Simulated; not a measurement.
# Photoemission of amorphous HfO2, part 4 of 7

Wanted: XPS lines and valence band of amorphous HfO2, from a random start taken through short hot and cool dynamics. Spin–orbit coupling is left out of the bands throughout.

DFT, LDA, plane-wave PAW, scalar-relativistic; PAW set soft_1.

So far, gap on the k-mesh (eV): step 3 (dynamics at 3500 K) 1.32.

### 5. Dynamics at 300 K

A short run with the thermostat set to 300 K, starting from rest and too brief to equilibrate, lets it settle further; the cutoff and mesh are cut down, since only a plausible structure is wanted.

File input.yaml:

```yaml
crystal:
  lattice:
    - [7.9334639044, 0.0, 0.0]
    - [0.0, 7.9334639044, 0.0]
    - [0.0, 0.0, 7.9334639044]
  atoms:
    - { symbol: Hf, position: [0.6908540487, 0.784943905, 0.7895905886] }
    - { symbol: Hf, position: [-0.0459119636, 0.0724592456, 0.4705556017] }
    - { symbol: Hf, position: [0.1679100147, 0.8469965715, 0.7452103502] }
    - { symbol: Hf, position: [0.8970494575, 1.0972618595, 0.0316888116] }
    - { symbol: Hf, position: [0.7150303514, 0.4629451214, 0.4151627379] }
    - { symbol: Hf, position: [0.2197303056, 0.40480801, 0.7758024728] }
    - { symbol: Hf, position: [0.4366323191, 0.7587015732, 0.1171376776] }
    - { symbol: Hf, position: [0.4677630096, 0.0953636818, 0.5102773682] }
    - { symbol: Hf, position: [0.596492956, 0.413302193, 0.8531075973] }
    - { symbol: Hf, position: [0.9582260464, 0.7038496296, 1.0668498924] }
    - { symbol: Hf, position: [0.266489355, 0.15155154, 0.1275100417] }
    - { symbol: Hf, position: [0.1556494604, 0.4412405558, 0.383955519] }
    - { symbol: O, position: [0.2727166012, 0.9229736664, 0.975816606] }
    - { symbol: O, position: [-0.2199596886, 0.5807748824, 0.931634844] }
    - { symbol: O, position: [0.2226053641, 0.62595542, 0.2191215571] }
    - { symbol: O, position: [0.0063464791, 0.3428088664, 0.5601963004] }
    - { symbol: O, position: [-0.2966588258, 0.1879676145, 0.9451456787] }
    - { symbol: O, position: [0.5404750951, -0.0465759554, 0.6775607419] }
    - { symbol: O, position: [0.3925936975, 0.9975062126, 0.2746375596] }
    - { symbol: O, position: [0.7030801028, 0.1940761203, 0.4391375903] }
    - { symbol: O, position: [0.8995289916, 0.5450805605, 0.2654362938] }
    - { symbol: O, position: [0.4448081759, 0.3270429074, 0.647999082] }
    - { symbol: O, position: [0.3581308182, 0.2938886195, 0.3388562627] }
    - { symbol: O, position: [0.0743901783, 0.1765652687, -0.0961905931] }
    - { symbol: O, position: [0.1236755024, 0.6129953307, 0.8919996828] }
    - { symbol: O, position: [0.042379392, 1.2357189414, 0.2375932145] }
    - { symbol: O, position: [0.1956895093, 0.0461197008, 0.6085010945] }
    - { symbol: O, position: [0.6824503476, 0.8620683851, 1.041029615] }
    - { symbol: O, position: [0.4598787345, 0.6454625665, -0.1363002871] }
    - { symbol: O, position: [-0.0247315982, -0.0629722588, 0.2458448157] }
    - { symbol: O, position: [-0.1061169029, -0.1423964104, 0.5587973127] }
    - { symbol: O, position: [0.5812520202, 0.6048524104, 0.2599920573] }
    - { symbol: O, position: [0.3750186978, 0.3319583263, -0.024745722] }
    - { symbol: O, position: [0.2199638351, 0.6370984356, 0.5859457262] }
    - { symbol: O, position: [-0.0743497484, 0.8837421467, 0.8679997905] }
    - { symbol: O, position: [0.6858940423, 0.5618124157, 0.6370519523] }
kpoints:
  mp_grid: { grid: [1, 1, 1] }
scf:
  occupations: { method: fermi_dirac, width: 0.1 }
  n_extra_bands: 24
hamiltonian:
  xc: lda
  pseudopotentials: { kind: paw, paw: { folder: soft_1 }, xc_functional: pbe }
output:
  forces: true
basis:
  ecutwfc: 320
md:
  timestep: 1.5
  n_steps: 264
  ensemble: nvt_langevin
  temperature: 300
  seed: 1
```

The run is started by

```
dft run input.yaml --threads 8 --pin off --max-ram 23552MiB --backend cpu --events-out ev --progress --plain --runs-dir out
```

Numbers of over 12 decimals in the logs are rounded to 6 here.

The log of the run:

```text
[...]
Crystal: 36 atoms, lattice volume = 499.331 Å³
Basis set: ecut = 320 eV, 6451 PW (Γ)
Bands: 252, of which v1, the nominal top of the filled ones, is band 228 counted from 1 (227 counted from 0)
Symmetry: 1 space group operations
k-points: 1
[...]
SCF iter   1: F=—  HF=-199117.448485 eV  |F-HF|=—  |Δ(HF+E_count)|=         —  Δρ=9.96e-2  dr2=4.74e1  ethr=3.10e-3  ⟨swp⟩=4.0  Hψ=822  notcnv=0
[...]
SCF iter  15: F=-199102.766127 eV  HF=-199102.766127 eV  |F-HF|=2.10e-8  |Δ(HF+E_count)|=   1.40e-9  Δρ=2.40e-6  dr2=2.66e-8  ethr=7.89e-12  ⟨swp⟩=4.0  Hψ=871  notcnv=0
SCF 1 converged in 15 iterations: F = -199102.766127 eV  dr2 = 2.66e-8
[...]
md step     0: t =     0.00 fs  T =     0.0 K  F+E_penalty+E_count = -199102.76612706 eV  E_kin = 0.000000 eV  (15 SCF iters)
[...]
SCF iter   6: F=-199102.837899 eV  HF=-199102.837899 eV  |F-HF|=9.11e-9  |Δ(HF+E_count)|=   8.32e-8  Δρ=2.00e-6  dr2=2.81e-8  ethr=7.89e-12  ⟨swp⟩=2.0  Hψ=953  notcnv=0
SCF 2 converged in 6 iterations: F = -199102.837899 eV  dr2 = 2.81e-8
md step     1: t =     1.50 fs  T =    23.0 K  F+E_penalty+E_count = -199102.83789910 eV  E_kin = 0.106840 eV  (6 SCF iters)
[...]
SCF iter   8: F=-199103.053431 eV  HF=-199103.053431 eV  |F-HF|=4.48e-9  |Δ(HF+E_count)|=   1.75e-8  Δρ=1.33e-6  dr2=1.25e-8  ethr=7.89e-12  ⟨swp⟩=2.0  Hψ=915  notcnv=0
SCF 3 converged in 8 iterations: F = -199103.053431 eV  dr2 = 1.25e-8
md step     2: t =     3.00 fs  T =    84.9 K  F+E_penalty+E_count = -199103.05343119 eV  E_kin = 0.395064 eV  (8 SCF iters)
[... from here on, the SCF cycles and remarks between the steps are left out ...]
md step     3: t =     4.50 fs  T =   150.4 K  F+E_penalty+E_count = -199103.37345667 eV  E_kin = 0.700088 eV  (8 SCF iters)
md step     4: t =     6.00 fs  T =   222.9 K  F+E_penalty+E_count = -199103.73795065 eV  E_kin = 1.037460 eV  (9 SCF iters)
md step     5: t =     7.50 fs  T =   323.5 K  F+E_penalty+E_count = -199104.10866319 eV  E_kin = 1.505170 eV  (6 SCF iters)
md step     6: t =     9.00 fs  T =   384.6 K  F+E_penalty+E_count = -199104.44544679 eV  E_kin = 1.789690 eV  (6 SCF iters)
md step     7: t =    10.50 fs  T =   436.5 K  F+E_penalty+E_count = -199104.72385278 eV  E_kin = 2.031162 eV  (6 SCF iters)
md step     8: t =    12.00 fs  T =   486.7 K  F+E_penalty+E_count = -199104.94045803 eV  E_kin = 2.264765 eV  (6 SCF iters)
md step     9: t =    13.50 fs  T =   513.6 K  F+E_penalty+E_count = -199105.10685455 eV  E_kin = 2.389999 eV  (6 SCF iters)
md step    10: t =    15.00 fs  T =   542.6 K  F+E_penalty+E_count = -199105.23646001 eV  E_kin = 2.524761 eV  (9 SCF iters)
md step    11: t =    16.50 fs  T =   560.3 K  F+E_penalty+E_count = -199105.34405451 eV  E_kin = 2.607143 eV  (6 SCF iters)
md step    12: t =    18.00 fs  T =   571.6 K  F+E_penalty+E_count = -199105.44579429 eV  E_kin = 2.659718 eV  (6 SCF iters)
md step    13: t =    19.50 fs  T =   601.7 K  F+E_penalty+E_count = -199105.55852002 eV  E_kin = 2.799879 eV  (6 SCF iters)
md step    14: t =    21.00 fs  T =   645.1 K  F+E_penalty+E_count = -199105.68811505 eV  E_kin = 3.001950 eV  (6 SCF iters)
md step    15: t =    22.50 fs  T =   653.0 K  F+E_penalty+E_count = -199105.81705732 eV  E_kin = 3.038560 eV  (6 SCF iters)
md step    16: t =    24.00 fs  T =   695.5 K  F+E_penalty+E_count = -199105.93907706 eV  E_kin = 3.236550 eV  (6 SCF iters)
md step    17: t =    25.50 fs  T =   696.8 K  F+E_penalty+E_count = -199106.03712547 eV  E_kin = 3.242373 eV  (6 SCF iters)
md step    18: t =    27.00 fs  T =   685.3 K  F+E_penalty+E_count = -199106.09888262 eV  E_kin = 3.188965 eV  (6 SCF iters)
md step    19: t =    28.50 fs  T =   677.1 K  F+E_penalty+E_count = -199106.13733129 eV  E_kin = 3.150731 eV  (6 SCF iters)
md step    20: t =    30.00 fs  T =   660.1 K  F+E_penalty+E_count = -199106.16178181 eV  E_kin = 3.071907 eV  (9 SCF iters)
md step    21: t =    31.50 fs  T =   635.7 K  F+E_penalty+E_count = -199106.17983961 eV  E_kin = 2.958075 eV  (6 SCF iters)
md step    22: t =    33.00 fs  T =   608.2 K  F+E_penalty+E_count = -199106.21044500 eV  E_kin = 2.830100 eV  (6 SCF iters)
md step    23: t =    34.50 fs  T =   608.6 K  F+E_penalty+E_count = -199106.26263871 eV  E_kin = 2.831870 eV  (6 SCF iters)
md step    24: t =    36.00 fs  T =   620.6 K  F+E_penalty+E_count = -199106.34042950 eV  E_kin = 2.887987 eV  (6 SCF iters)
md step    25: t =    37.50 fs  T =   642.9 K  F+E_penalty+E_count = -199106.45001539 eV  E_kin = 2.991830 eV  (6 SCF iters)
md step    26: t =    39.00 fs  T =   690.1 K  F+E_penalty+E_count = -199106.57852882 eV  E_kin = 3.211442 eV  (6 SCF iters)
md step    27: t =    40.50 fs  T =   740.7 K  F+E_penalty+E_count = -199106.70908506 eV  E_kin = 3.446788 eV  (6 SCF iters)
md step    28: t =    42.00 fs  T =   762.7 K  F+E_penalty+E_count = -199106.82188146 eV  E_kin = 3.548897 eV  (6 SCF iters)
md step    29: t =    43.50 fs  T =   761.4 K  F+E_penalty+E_count = -199106.90371955 eV  E_kin = 3.543217 eV  (6 SCF iters)
md step    30: t =    45.00 fs  T =   721.9 K  F+E_penalty+E_count = -199106.94386987 eV  E_kin = 3.359426 eV  (9 SCF iters)
md step    31: t =    46.50 fs  T =   682.6 K  F+E_penalty+E_count = -199106.94108695 eV  E_kin = 3.176378 eV  (6 SCF iters)
md step    32: t =    48.00 fs  T =   663.8 K  F+E_penalty+E_count = -199106.90241292 eV  E_kin = 3.089081 eV  (6 SCF iters)
md step    33: t =    49.50 fs  T =   631.9 K  F+E_penalty+E_count = -199106.83711013 eV  E_kin = 2.940657 eV  (6 SCF iters)
md step    34: t =    51.00 fs  T =   614.2 K  F+E_penalty+E_count = -199106.75901896 eV  E_kin = 2.858127 eV  (6 SCF iters)
md step    35: t =    52.50 fs  T =   609.5 K  F+E_penalty+E_count = -199106.68441740 eV  E_kin = 2.836353 eV  (6 SCF iters)
md step    36: t =    54.00 fs  T =   596.5 K  F+E_penalty+E_count = -199106.62851218 eV  E_kin = 2.775727 eV  (6 SCF iters)
md step    37: t =    55.50 fs  T =   596.0 K  F+E_penalty+E_count = -199106.59454220 eV  E_kin = 2.773510 eV  (6 SCF iters)
md step    38: t =    57.00 fs  T =   578.0 K  F+E_penalty+E_count = -199106.58934530 eV  E_kin = 2.689815 eV  (6 SCF iters)
md step    39: t =    58.50 fs  T =   584.6 K  F+E_penalty+E_count = -199106.60912316 eV  E_kin = 2.720244 eV  (6 SCF iters)
[...]
md step    69: t =   103.50 fs  T =   460.9 K  F+E_penalty+E_count = -199107.07230237 eV  E_kin = 2.144741 eV  (6 SCF iters)
md step    70: t =   105.00 fs  T =   476.5 K  F+E_penalty+E_count = -199107.13674289 eV  E_kin = 2.217471 eV  (9 SCF iters)
md step    71: t =   106.50 fs  T =   476.2 K  F+E_penalty+E_count = -199107.19721088 eV  E_kin = 2.215928 eV  (6 SCF iters)
md step    72: t =   108.00 fs  T =   472.0 K  F+E_penalty+E_count = -199107.25455793 eV  E_kin = 2.196187 eV  (6 SCF iters)
md step    73: t =   109.50 fs  T =   488.2 K  F+E_penalty+E_count = -199107.31484347 eV  E_kin = 2.271678 eV  (6 SCF iters)
md step    74: t =   111.00 fs  T =   489.7 K  F+E_penalty+E_count = -199107.38135273 eV  E_kin = 2.278883 eV  (6 SCF iters)
md step    75: t =   112.50 fs  T =   495.0 K  F+E_penalty+E_count = -199107.45133942 eV  E_kin = 2.303303 eV  (6 SCF iters)
md step    76: t =   114.00 fs  T =   513.3 K  F+E_penalty+E_count = -199107.52174010 eV  E_kin = 2.388734 eV  (6 SCF iters)
md step    77: t =   115.50 fs  T =   527.7 K  F+E_penalty+E_count = -199107.58910790 eV  E_kin = 2.455571 eV  (6 SCF iters)
md step    78: t =   117.00 fs  T =   525.0 K  F+E_penalty+E_count = -199107.64637881 eV  E_kin = 2.442817 eV  (6 SCF iters)
md step    79: t =   118.50 fs  T =   517.3 K  F+E_penalty+E_count = -199107.69406165 eV  E_kin = 2.406960 eV  (6 SCF iters)
[...]
SCF iter   9: F=-199107.733564 eV  HF=-199107.733564 eV  |F-HF|=2.33e-10  |Δ(HF+E_count)|=   7.39e-9  Δρ=8.52e-7  dr2=5.30e-9  ethr=7.89e-12  ⟨swp⟩=4.0  Hψ=712  notcnv=0
SCF 81 converged in 9 iterations: F = -199107.733564 eV  dr2 = 5.30e-9
md step    80: t =   120.00 fs  T =   504.2 K  F+E_penalty+E_count = -199107.73356435 eV  E_kin = 2.346298 eV  (9 SCF iters)
SCF iter   1: F=—  HF=-199107.762072 eV  |F-HF|=—  |Δ(HF+E_count)|=         —  Δρ=1.80e-4  dr2=1.26e-4  ethr=1.90e-7  ⟨swp⟩=5.0  Hψ=655  notcnv=0  defer=8
[...]
```

Elapsed: 3.8 min, on 8 threads of Arm Neoverse V2, shared host; peak memory 0.57 GiB.

The trajectory, sampled:

```tsv
time (fs)	T (K)	potential (meV/atom)
0.0	0	0.0
27.0	685	-92.6
52.5	610	-108.8
79.5	414	-99.2
105.0	477	-121.4
132.0	467	-138.1
159.0	335	-133.2
184.5	376	-137.1
211.5	340	-146.4
237.0	254	-134.5
264.0	368	-142.8
291.0	401	-146.5
316.5	325	-147.7
343.5	327	-151.1
369.0	314	-153.1
396.0	268	-144.7
```

Mean square displacement at the end: Hf 0.046 Å², O 0.15 Å².

Positions (Å) and forces (eV/Å) at 396.0 fs:

```xyz
36
Lattice="7.933 0.000 0.000 0.000 7.933 0.000 0.000 0.000 7.933" Properties=species:S:1:pos:R:3:forces:R:3 pbc="T T T"
Hf    5.580    6.177    6.145    0.260    1.391    0.778
Hf   -0.470    0.617    3.666   -0.088   -1.144   -0.072
Hf    1.229    6.478    6.016   -0.765   -0.231   -0.693
Hf    6.955    8.608    0.351   -0.258   -0.133    0.994
Hf    5.459    3.653    3.174   -1.504    0.788   -0.515
Hf    1.516    3.074    6.087   -0.755    0.367    0.496
Hf    3.506    6.189    0.812    0.561   -0.498   -0.138
Hf    3.381    0.735    3.975    0.314   -0.642   -0.245
Hf    4.622    3.341    6.710    0.294    0.154    1.967
Hf    7.629    5.464    8.723   -0.825   -1.321    0.615
Hf    2.138    1.249    0.790    0.016    0.994    0.838
Hf    1.249    3.695    3.015    0.084   -0.129   -0.126
O     2.170    7.491    7.548   -0.084   -0.938   -0.094
O    -1.947    4.677    7.723    0.455   -0.310   -1.059
O     1.595    5.129    1.619   -0.722    0.020   -0.230
O     0.381    2.345    4.480    0.244    0.281   -0.276
O    -2.414    1.891    7.875   -0.387    1.006   -0.864
O     4.330   -0.649    5.071    0.082    0.511   -0.451
O     3.146    7.869    1.987    0.463   -0.379    0.721
O     5.642    1.670    3.563    0.451   -0.472   -0.281
O     7.155    4.166    2.357    1.002   -0.563    0.665
O     3.441    2.421    5.232   -0.353   -0.092    0.250
O     2.769    2.341    2.702   -0.930    0.538   -0.772
O     0.615    1.679   -0.601   -0.818   -0.417   -0.439
O     0.676    4.655    7.006    0.197    0.717    0.102
O     0.344    9.371    1.878    0.666    0.565   -0.123
O     1.617   -0.101    4.519    0.344    0.712   -0.194
O     5.099    7.106    7.941    0.006    0.303   -0.212
O     3.580    5.131   -1.039    0.255    0.208   -0.353
O    -0.826   -0.667    2.008    0.034   -0.096   -0.263
O    -0.674   -0.886    5.062   -0.232   -0.119   -0.539
O     4.315    4.798    1.982    0.629   -0.584    1.187
O     2.821    2.813   -0.274    0.776   -0.726    0.256
O     1.569    4.734    4.655    0.271   -0.156    0.090
O    -0.430    6.883    7.373    0.636    0.986   -1.432
O     5.517    4.423    4.993   -0.319   -0.593    0.411
```

From the last frames. The pair distribution g(r) by r; read off at these points:

```tsv
r (Å)	O–O	O–Hf	Hf–Hf
0.03	0	0	0
0.24	0	0	0
0.38	0	0	0
0.59	0	0	0
0.80	0	0	0
1.01	0	0	0
1.15	0	0	0
1.35	0	0	0
1.56	0	0	0
1.77	0	0	0
1.91	0	1.09	0
2.12	0	8.76	0
2.33	0.184	0.413	0
2.46	1.27	0.327	0
2.67	2.09	0.209	0
2.81	1.76	0	0
2.88	1.50	0.239	0
2.95	2.43	0	0
3.09	2.13	0.599	0.521
3.23	1.93	0	2.96
3.44	1.12	1.05	2.02
3.64	1.12	0.748	2.24
3.78	1.01	0.746	1.04
3.99	1.64	0.998	3.43
4.20	0.704	1.21	1.80
4.41	0.946	1.79	0.511
4.55	0.553	1.96	0.913
4.76	0.747	1.18	0.352
4.96	0.908	1.05	1.61
5.17	1.03	1.02	0.446
5.31	1.03	0.943	0.282
5.52	0.946	0.636	0.587
```

Beyond half the shortest lattice vector, 4.0 Å, g(r) counts periodic images.

Numbers from this step:

* free energy: -199107.9750 eV
* Fermi energy: 11.53 eV
* gap by band count: 3.055 eV

[end of part 4 of 7]

[Logs are printed without paths, hosts, clocks, repeated set-up lines and the standing remarks that a program may print on its own settings, such as how far it seeks lower states.]

[Hosts, paths, dates, database ids (printed as entryN), source tags and the programs' standing remarks are cut or masked in the printed files.]

[Maps of the electrostatic potential energy from the program leave out the sawtooth potential of an applied field or a dipole correction, so their vacuum need not be flat; work functions include it.]
